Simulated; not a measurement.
**SrHfO3 (model cell, started as cubic perovskite with Hf in the octahedra): a soft mode frozen in**

Aim: this structure of SrHfO3 (model cell, started as cubic perovskite with Hf in the octahedra) is to be tested for unstable modes, and one is followed downhill.

Calculated with an electronic-structure code; DFT PBEsol, scalar-relativistic, plane waves, PAW; PAW set soft_1.

This is a report of a sequence of runs, with most program output left out.

The structure was built from a prototype and need not be the compound's stable phase.

## (1) Starting point

It takes space group Pm-3m (No. 221, cubic). The conventional cell has a = 4.106 Å, b = 4.106 Å, c = 4.106 Å, α = 90.00°, β = 90.00°, γ = 90.00°. Nearest to Sr lie 12 O at 2.90 Å. Nearest to Hf lie 6 O at 2.05 Å. Nearest to O lie 2 Hf at 2.05 Å and 4 Sr at 2.90 Å. Farther neighbours and most contacts between anions are not listed.

## (2) Response at finite wavevector

The cell comes from relaxations at this level that are not shown. Stability and thermal properties need the whole zone. Linear response on a 4×4×4 q mesh gives force constants as far as a supercell of that size would, and the tensors from the zone-centre run are typed in so that the long-range dipole term is interpolated apart.

Contents of input.yaml:

```yaml
crystal:
  lattice:
    - [4.1062838629, 0.0, 0.0]
    - [0.0, 4.1062838629, 0.0]
    - [0.0, 0.0, 4.1062838629]
  atoms:
    - { symbol: Sr, position: [0.0, 0.0, 0.0] }
    - { symbol: Hf, position: [0.5, 0.5, 0.5] }
    - { symbol: O, position: [0.5, 0.5, 0.0] }
    - { symbol: O, position: [0.5, 0.0, 0.5] }
    - { symbol: O, position: [0.0, 0.5, 0.5] }
kpoints:
  mp_grid: { grid: [8, 8, 8] }
hamiltonian:
  xc: pbesol
  pseudopotentials: { kind: paw, paw: { folder: soft_1 }, xc_functional: pbe }
scf:
  occupations: { method: fixed }
output:
  eigenvalues: true
phonons:
  method: dfpt
  qmesh: [4, 4, 4]
  temperatures: { t_max: 1000, t_step: 50 }
  qpath:
    path:
      - [[0.0, 0.0, 0.0], [0.0, 0.5, 0.0], [0.5, 0.5, 0.0], [0.0, 0.0, 0.0], [0.5, 0.5, 0.5], [0.0, 0.5, 0.0]]
      - [[0.5, 0.5, 0.5], [0.5, 0.5, 0.0]]
    npoints: 10
  non_analytic_term:
    high_frequency_dielectric_tensor: [[4.4716, 0.0, 0.0], [0.0, 4.4716, 0.0], [0.0, 0.0, 4.4716]]
    born_effective_charges:
      - { species: Sr, tensor: [[2.5895, 0.0, 0.0], [0.0, 2.5895, 0.0], [0.0, 0.0, 2.5895]] }
      - { species: Hf, tensor: [[5.7673, 0.0, 0.0], [0.0, 5.7673, 0.0], [0.0, 0.0, 5.7673]] }
      - { species: O, tensor: [[-1.8567, 0.0, 0.0], [0.0, -1.8567, 0.0], [0.0, 0.0, -4.6434]] }
      - { species: O, tensor: [[-1.8567, 0.0, 0.0], [0.0, -4.6434, 0.0], [0.0, 0.0, -1.8567]] }
      - { species: O, tensor: [[-4.6434, 0.0, 0.0], [0.0, -1.8567, 0.0], [0.0, 0.0, -1.8567]] }
    source: "zone-centre run at this cell"
```

Run with:

```sh
> dft run input.yaml --threads 8 --pin off --max-ram 16384MiB --backend cpu --events-out ev --progress --plain --runs-dir out
```

Run time: 11 min. Hardware: 8 threads of Intel Xeon at 2.70GHz, shared host; peak memory 2.9 GiB.

This step gave:

| Property | Result |
| --- | --- |
| gap on the k-mesh | 3.724 eV |
| volume per atom | 13.85 Å³ |
| sum-rule residual before enforcement | 8.20e-5 eV/Å² |
| lowest frequency on the path | -175.8 cm⁻¹ |
| point group | m-3m |
| highest frequency on the path or at a solved wavevector | 866.0 cm⁻¹ |
| highest optical mode at the zone centre (no LO-TO term) | 587.7 cm⁻¹ |
| lowest optical zone-centre mode | -58.74 cm⁻¹ |
| lowest mode on the q mesh (acoustic modes at Γ apart) | -175.8 cm⁻¹ |

Frequencies (cm⁻¹) solved at each irreducible wavevector; negative means imaginary. Frequencies by wavevector, by row:

```csv
q in reciprocal lattice units,star,mode 1,mode 2,mode 3,mode 4,mode 13,mode 14,mode 15
0 0 0,1,-58.7,-58.7,-58.7,0,587.7,587.7,587.7
0 0 0.25,6,-14.2,-14.2,51.6,51.6,583.8,583.8,777.6
0 0 -0.5,3,46.2,46.2,64.8,64.8,579.6,579.6,798.2
0 0.25 0.25,12,-61,38.9,39,84.8,580,624.3,798.7
0 0.25 -0.5,12,-85.8,43,55.9,61.7,575.9,631,818.4
0 -0.5 -0.5,3,-163.6,-19.4,-19.4,64,571.8,649.8,838.4
0.25 0.25 0.25,8,-70.5,-39.1,-39.1,66.4,620.2,620.2,817.4
0.25 0.25 -0.5,12,-108.3,-67.7,-17.5,58,616,632.6,835.2
0.25 -0.5 -0.5,6,-169.7,-93.2,-93.2,67.4,618.5,645.1,852
-0.5 -0.5 -0.5,1,-175.8,-175.8,-175.8,68.3,640.4,640.4,866
```

Interpolated from a 4×4×4 q mesh, with the LO-TO term (at Γ the limit along the path; where Γ stands inside the path, tables give the limit on arrival). Phonon branches along the path, in cm⁻¹:

```csv
point,branch 1,branch 2,branch 3,branch 4,branch 12,branch 13,branch 14,branch 15
Γ,-59,-59,0,0,348,588,588,752
halfway,-14,-14,52,52,361,584,584,778
X,46,46,65,65,372,580,580,798
halfway,-86,43,56,62,379,576,631,818
M,-164,-19,-19,64,387,572,650,838
halfway,-61,39,39,85,370,580,624,799
Γ,-59,-59,0,0,348,588,588,752
halfway,-70,-39,-39,66,371,620,620,817
R,-176,-176,-176,68,366,640,640,866
halfway,-108,-68,-18,58,375,616,633,835
X,46,46,65,65,372,580,580,798
jump to R,-176,-176,-176,68,366,640,640,866
halfway,-170,-93,-93,67,376,618,645,852
M,-164,-19,-19,64,387,572,650,838
```

Symmetry leaves 10 wavevectors to solve. The lowest mode among them, the acoustic zeros apart, lies at q = (-0.5, -0.5, -0.5) and is imaginary, 175.8i cm⁻¹, so the energy falls along it.

## (3) The mode frozen in, largest atomic shift 0 Å

The mode followed lies at q = (-0.5, -0.5, -0.5) with frequency 175.8i cm⁻¹ and is 3-fold degenerate, the softest among the wavevectors solved. At small amplitude the distorted cell has space group no. 167 by a symmetry search on the positions. The undistorted cell that holds it gives the zero of energy on the same k mesh.

System of this step: SrHfO3 (model cell, started as cubic perovskite with Hf in the octahedra). The structure is cubic, space group Pm-3m (No. 221). The conventional cell has a = 4.106 Å, b = 4.106 Å, c = 4.106 Å, α = 90.00°, β = 90.00°, γ = 90.00°. Nearest to Sr lie 12 O at 2.90 Å. Nearest to Hf lie 6 O at 2.05 Å. Nearest to O lie 2 Hf at 2.05 Å and 4 Sr at 2.90 Å. Farther neighbours and most contacts between anions are not listed.

Contents of input.yaml:

```yaml
crystal:
  lattice:
    - [4.1062838629, 4.1062838629, 0.0]
    - [4.1062838629, 0.0, 4.1062838629]
    - [4.1062838629, 0.0, -4.1062838629]
  atoms:
    - { symbol: Sr, position: [0.0, 0.5, 0.5] }
    - { symbol: Sr, position: [0.0, 0.0, 0.0] }
    - { symbol: Hf, position: [0.5, 0.25, 0.75] }
    - { symbol: Hf, position: [0.5, 0.75, 0.25] }
    - { symbol: O, position: [0.5, 0.5, 0.5] }
    - { symbol: O, position: [0.5, 0.0, 0.0] }
    - { symbol: O, position: [0.0, 0.0, 0.5] }
    - { symbol: O, position: [0.0, 0.5, 0.0] }
    - { symbol: O, position: [0.5, 0.0, 0.5] }
    - { symbol: O, position: [0.5, 0.5, 0.0] }
kpoints:
  mp_grid: { grid: [6, 6, 6] }
hamiltonian:
  xc: pbesol
  pseudopotentials: { kind: paw, paw: { folder: soft_1 }, xc_functional: pbe }
scf:
  occupations: { method: gaussian, width: 0.02 }
output:
  forces: true
  stress: true
  eigenvalues: true
```

Elapsed: 3 s, on 8 threads; peak memory 0.76 GiB; 16 s of CPU time.

This step gave:

```yaml
pressure: -0.005515 GPa
energy_from_the_undistorted_cell: 0 meV/atom
```

At this level the gap is 3.72 eV on the k-mesh of the self-consistent run, which can miss the band edges.

## (4) The mode frozen in, largest atomic shift 0.32 Å

The atoms are moved along the unstable eigenvector, the largest shift by 0.32 Å, with the cell fixed.

input.yaml, the sections that differ from step 3:

```yaml
crystal:
  lattice:
    - [4.1062838629, 4.1062838629, 0.0]
    - [4.1062838629, 0.0, 4.1062838629]
    - [4.1062838629, 0.0, -4.1062838629]
  atoms:
    - { symbol: Sr, position: [0.0, 0.5, 0.5] }
    - { symbol: Sr, position: [0.0, 0.0, 0.0] }
    - { symbol: Hf, position: [0.5, 0.25, 0.75] }
    - { symbol: Hf, position: [0.5, 0.75, 0.25] }
    - { symbol: O, position: [0.5551043663, 0.5, 0.5] }
    - { symbol: O, position: [0.4448956337, 0.0, 0.0] }
    - { symbol: O, position: [0.0, -0.0551043663, 0.5] }
    - { symbol: O, position: [0.0, 0.5551043663, 0.0] }
    - { symbol: O, position: [0.4448956337, 0.0551043663, 0.5] }
    - { symbol: O, position: [0.5551043663, 0.4448956337, 0.0] }
# kpoints, hamiltonian, scf, output: as in step 3
```

Elapsed: 4.5 s, on 8 threads; peak memory 0.83 GiB.

Numbers from this step:

```yaml
pressure: -2.751 GPa
gap_on_the_k_mesh: 4.070 eV
energy_from_the_undistorted_cell: -34.32 meV/atom
```

The energy, extrapolated to zero smearing, is -34.32 meV/atom against the undistorted cell.

The run ends at a pressure of -2.75 GPa, with forces up to 0.14 eV/Å.

## (5) Energy along the mode, all amplitudes (two of the runs are shown above)

An imaginary frequency means negative curvature, so the energy should fall and then rise again as anharmonic terms take over.

Numbers from this step:

* depth at the lowest point sampled: 34.32 meV/atom
* largest atomic shift at that point: 0.32 Å

Energy from the parent against largest atomic shift:

```csv
largest atomic shift (Å),energy from the parent (meV/atom)
0.000,0
0.040,-0.867
0.080,-3.40
0.140,-9.87
0.220,-21.5
0.320,-34.3
0.450,-29.2
0.600,50.9
```

Displacement at unit largest shift by atom:

```csv
atom,x (Å),y (Å),z (Å),size
Sr1,0.000,0.000,0.000,0.000
Sr2,0.000,0.000,0.000,0.000
Hf3,0.000,0.000,0.000,0.000
Hf4,0.000,0.000,0.000,0.000
O5,0.707,0.707,0.000,1.000
O6,-0.707,-0.707,0.000,1.000
O7,-0.707,0.000,-0.707,1.000
O8,0.707,0.000,0.707,1.000
O9,0.000,-0.707,0.707,1.000
O10,0.000,0.707,-0.707,1.000
```

The lowest of the steps tried is at 0.32 Å, 34.3 meV/atom below the parent; the bottom of the well need not coincide with a step.

## (6) Relaxation from the frozen mode

Starting from the lowest point found, all atoms and the cell are let go, so that strain and other modes of the same symmetry can join in.

Edit input.yaml of step 4 so:

```diff
@@ -22,3 +22,3 @@
 scf:
-  occupations: { method: gaussian, width: 0.02 }
+  occupations: { method: fixed }
 output:
@@ -27 +27,6 @@
   eigenvalues: true
+relax:
+  adjacent_minimum: "off"
+  f_tol: 0.002
+  max_steps: 120
+  cell: { stress_tol: 0.03 }
```

The job ended after 33 s (8 threads; peak memory 0.87 GiB).

Relaxation path:

```csv
step,energy less that of the first step (eV),largest force component (eV/Å),pressure (GPa),volume (Å³)
1,0.0000,0.1009,-2.75,138.48
2,-0.0545,0.0656,1.52,134.48
3,-0.0618,0.0243,0.97,134.92
4,-0.0642,0.0156,-0.44,135.73
5,-0.0657,0.0004,-0.01,135.48
6*,-0.0593,0.0003,-0.09,135.48
7,-0.0595,0.0000,0.00,135.40
8*,-0.0594,0.0000,-0.01,135.40
```

Relaxation steps marked * repeat the geometry before them on a plane-wave basis chosen anew for their cell, so energy and pressure can jump there.

Forces are held to the 12 operations that the run works with; a distortion that breaks them can't arise in this run.

```csv
"conventional cell, symmetrised",before,after,change
a (Å),5.807,5.780,-0.5 %
b (Å),5.807,5.780,-0.5 %
c (Å),14.225,14.042,-1.3 %
volume (Å³/atom),13.85,13.54,-2.2 %
```

The atoms that moved most (Å, as changes of fractional coordinates times the final cell):

```csv
atom,dx,dy,dz,length
O7,-0.046,0.000,-0.046,0.066
O9,0.000,-0.046,0.046,0.066
O6,-0.046,-0.046,0.000,0.066
O8,0.046,0.000,0.046,0.066
O10,0.000,0.046,-0.046,0.066
O5,0.046,0.046,0.000,0.066
```

The relaxed structure:

```cif
data_structure
_symmetry_space_group_name_H-M 'P 1'
_symmetry_Int_Tables_number 1
_cell_length_a 5.7796
_cell_length_b 5.7796
_cell_length_c 5.7483
_cell_angle_alpha 90.000
_cell_angle_beta 59.820
_cell_angle_gamma 60.000
_cell_volume 135.40
loop_
_atom_site_label
_atom_site_type_symbol
_atom_site_fract_x
_atom_site_fract_y
_atom_site_fract_z
_atom_site_occupancy
Sr1 Sr 0.00000 0.50000 0.50000 1
Sr2 Sr 0.00000 0.00000 0.00000 1
Hf3 Hf 0.50000 0.25000 0.75000 1
Hf4 Hf 0.50000 0.75000 0.25000 1
O5 O 0.56644 0.50000 0.50000 1
O6 O 0.43356 0.00000 0.00000 1
O7 O 0.00000 0.93356 0.50000 1
O8 O 0.00000 0.56644 0.00000 1
O9 O 0.43356 0.06644 0.50000 1
O10 O 0.56644 0.43356 0.00000 1
```

This step gave:

| Quantity | Value |
| --- | --- |
| pressure | -0.005570 GPa |
| gap on the k-mesh | 4.068 eV |
| volume per atom | 13.54 Å³ |

The distorted start has space group R-3c; the relaxation ends in R-3c.

## (7) The new phase in its own primitive cell

The relaxed structure is symmetrised, reduced to its primitive cell and relaxed tightly, as its phonons need.

input.yaml, the sections that differ from step 6:

```yaml
crystal:
  lattice:
    - [2.8897835576, 1.6684173149, 4.6806949284]
    - [-2.8897835576, 1.6684173149, 4.6806949284]
    - [0.0, -3.3368346297, 4.6806949284]
  atoms:
    - { symbol: Sr, position: [0.25, 0.25, 0.25] }
    - { symbol: Sr, position: [0.75, 0.75, 0.75] }
    - { symbol: Hf, position: [0.5, 0.5, 0.5] }
    - { symbol: Hf, position: [0.0, 0.0, 0.0] }
    - { symbol: O, position: [0.8164449123, 0.25, 0.6835550877] }
    - { symbol: O, position: [0.1835550877, 0.75, 0.3164449123] }
    - { symbol: O, position: [0.6835550877, 0.8164449123, 0.25] }
    - { symbol: O, position: [0.3164449123, 0.1835550877, 0.75] }
    - { symbol: O, position: [0.25, 0.6835550877, 0.8164449123] }
    - { symbol: O, position: [0.75, 0.3164449123, 0.1835550877] }
relax:
  adjacent_minimum: "off"
  f_tol: 0.001
  max_steps: 60
  cell: { stress_tol: 0.01 }
# kpoints, hamiltonian, scf, output: as in step 6
```

Elapsed: 9.1 s, on 8 threads; peak memory 0.84 GiB; 56 s of CPU time.

Little changed from the start: no atom moved by 0.005 Å and no cell edge by 0.1 %.

This step gave:

```
pressure           : -0.005577 GPa
direct gap on mesh : 4.068 eV
```

The largest force component left is 0.041 meV/Å and the pressure is -0.006 GPa, within the tolerances set. The cell now holds 13.54 Å³/atom.

## (8) Modes of the new phase, k-mesh 6×6×6

A relaxed structure may still be a saddle point, so its zone-centre modes are computed. The response to a homogeneous field gives the Born charges and the dielectric tensor.

Edit input.yaml of step 7 so:

```diff
@@ -24,9 +24,6 @@
 output:
-  forces: true
-  stress: true
   eigenvalues: true
-relax:
-  adjacent_minimum: "off"
-  f_tol: 0.001
-  max_steps: 60
-  cell: { stress_tol: 0.01 }
+phonons:
+  method: dfpt
+  dielectric: true
+  rigid_motions: translations
```

The job ended after 4.9 min (8 threads; peak memory 4.1 GiB).

Numbers from this step:

```yaml
sum_rule_residual_before_enforcement: 1.14e-4 eV/Å²
miss_of_the_charge_sum_rule: 5.93e-5 e
point_group: -3m
highest_optical_mode_at_the_zone_centre_no_lo_to_term: 811.2 cm⁻¹
lowest_optical_zone_centre_mode: -41.63 cm⁻¹
mean_high_frequency_dielectric_constant: 4.473
largest_born_charge_third_of_the_trace: 5.708 e
top_of_the_zone_centre_spectrum_with_the_field: 811.2 cm⁻¹
```

Without the LO-TO term. Patterns of degenerate modes are one choice out of their space. Modes at Γ, with each element's share of the kinetic energy (negative means imaginary):

```csv
mode,frequency (cm⁻¹),symmetry,Sr %,Hf %,O %
1,-41.6,Eg,18,0,82
2,-41.6,Eg,18,0,82
3,0.0,acoustic,28,57,15
4,0.0,acoustic,28,57,15
5,0.0,acoustic,28,57,15
6,39.2,A2u,58,5,37
7,84.7,A2g,97,0,3
8,120.6,Eu,47,10,43
9,120.6,Eu,47,10,43
10,163.8,Eg,82,0,18
11,163.8,Eg,82,0,18
12,173.2,Eu,13,42,45
13,173.2,Eu,13,42,45
14,189.2,A2u,14,37,49
15,208.1,Eu,11,58,31
16,208.1,Eu,11,58,31
17,214.1,A1u,0,97,3
18,255.4,A1g,0,0,100
19,266.8,Eu,1,32,66
20,266.8,Eu,1,32,66
21,308.9,A1u,0,3,97
22,361.2,A2g,3,0,97
23,405.9,Eg,0,0,100
24,405.9,Eg,0,0,100
25,516.4,A2u,0,1,99
26,542.2,Eu,0,1,99
27,542.2,Eu,0,1,99
28,593.3,Eg,0,0,100
29,593.3,Eg,0,0,100
30,811.2,A2g,0,0,100
```

Displacements in mode 1 (-41.6 cm⁻¹), the largest set to 1:
```
Sr1  0.03  0.33  0.00
Sr2 -0.03 -0.33  0.00
Hf3  0.00  0.00  0.00
Hf4  0.00  0.00  0.00
O5  -0.01  0.56  0.41
O6   0.01 -0.56 -0.41
O7   0.05  0.71 -1.00
O8  -0.05 -0.71  1.00
O9   0.15  0.57  0.59
O10 -0.15 -0.57 -0.59
```

Displacements in mode 23 (405.9 cm⁻¹), the largest set to 1:
```
Sr1  0.00 -0.03  0.00
Sr2  0.00  0.03  0.00
Hf3  0.00  0.00  0.00
Hf4  0.00  0.00  0.00
O5  -0.80 -0.98  0.26
O6   0.80  0.98 -0.26
O7   0.02  0.40 -0.50
O8  -0.02 -0.40  0.50
O9   0.80 -1.00  0.25
O10 -0.80  1.00 -0.25
```

Optical modes at the zone centre, without and with the macroscopic field of the longitudinal modes; each column is sorted by frequency, so a row need not hold one and the same mode. Modes with and without the field, by row:

```csv
rank among optical modes,no field (cm⁻¹),"q along (1, 0, 0) (cm⁻¹)","q along (0, 0, 1) (cm⁻¹)"
1,-41.6,-41.6,-41.6
2,-41.6,-41.6,-41.6
3,39.2,39.2,84.7
4,84.7,84.7,117.6
5,120.6,120.6,120.6
6,120.6,131.9,120.6
7,163.8,163.8,163.8
8,163.8,163.8,163.8
9,173.2,173.2,173.2
10,173.2,189.2,173.2
11,189.2,194,208.1
12,208.1,208.1,208.1
13,208.1,214.1,214.1
14,214.1,218.9,255.4
15,255.4,255.4,266.8
16,266.8,266.8,266.8
17,266.8,308.9,308.9
18,308.9,361.2,340.7
19,361.2,405.9,361.2
20,405.9,405.9,405.9
21,405.9,412.4,405.9
22,516.4,516.4,542.2
23,542.2,542.2,542.2
24,542.2,593.3,593.3
25,593.3,593.3,593.3
26,593.3,706.9,695.7
27,811.2,811.2,811.2
```

Born charge (rows field, columns displacement) (e), principal values of the symmetric part by kind of site:

```csv
atom,atoms with these values,low,middle,high,mean
Sr1,2,2.40,2.58,2.58,2.52
Hf3,2,5.55,5.79,5.79,5.71
O5,6,-4.47,-1.98,-1.77,-2.74
```

In full for O5:

```
-3.19  0.70 -1.07
 0.70 -2.39  0.62
-1.12  0.65 -2.65
```

High-frequency dielectric tensor:

```
4.52 0.00 0.00
0.00 4.52 0.00
0.00 0.00 4.39
```

Transverse modes; imaginary modes are left out. Lines of the infrared spectrum (strongest = 100):

```csv
position (cm⁻¹),label,relative intensity
39,A2u,30
85,A2g,0.0
121,Eu,19
164,Eg,0.0
173,Eu,41
189,A2u,40
208,Eu,12
214,A1u,0.0
255,A1g,0.0
267,Eu,100
309,A1u,0.0
361,A2g,0.0
406,Eg,0.0
516,A2u,53
542,Eu,88
593,Eg,0.0
811,A2g,0.0
```

Before it was imposed, the acoustic sum rule was missed by 1.1e-4 eV/Å² and the charge sum rule by 5.9e-5 e. Small misses are needed for a sound result but don't prove that mesh and cutoff are converged. The lowest optical mode is imaginary, 41.6i cm⁻¹, so the energy falls along it.

## (9) Outcome

| Quantity | Value |
| --- | --- |
| unstable mode of the parent | q = (-0.5, -0.5, -0.5), 176i cm⁻¹ |
| depth at the lowest point sampled | 34.3 meV/atom |
| largest atomic shift at that point | 0.32 Å |
| space group reached (within 0.01 Å) | R-3c |
| energy gained over the parent (first relaxation, on the mesh of the frozen mode) | 40.3 meV/atom |
| volume per atom, phase reached | 13.5 Å³ |
| gap on the k-mesh, phase reached | 4.07 eV |
| lowest optical zone-centre mode, phase reached | -41.6 cm⁻¹ |
| highest optical mode at the zone centre (no LO-TO term), phase reached | 811 cm⁻¹ |

In words: Along this mode the structure falls into R-3c, 40.3 meV/atom below the parent. At the parent's cell the well is 34.32 meV/atom deep on the steps tried, with its lowest point at a shift of 0.32 Å. Relaxing atoms and cell changes the gain by +5.94 meV/atom against the lowest step (energies at zero smearing). The new phase still has an imaginary mode at the zone centre of its cell, so it is a saddle point on the way to a lower structure. Of the 4 patterns followed to their end from this parent, this one ends 2.22 meV/atom above the lowest, Imma. Each path keeps the symmetry of its pattern, so a lower phase may lie along a pattern not tried. Spin-orbit coupling is left out, which can matter for the heavy elements here. The PAW files were made for PBE and serve the other functionals too. The starting cell was built on a prototype and not taken from a measurement, so the phase need not exist.

[Logs are printed without paths, hosts, clocks, repeated set-up lines and the standing remarks that a program may print on its own settings, such as how far it seeks lower states.]

[Hosts, paths, dates, database ids (printed as entryN), source tags and the programs' standing remarks are cut or masked in the printed files.]
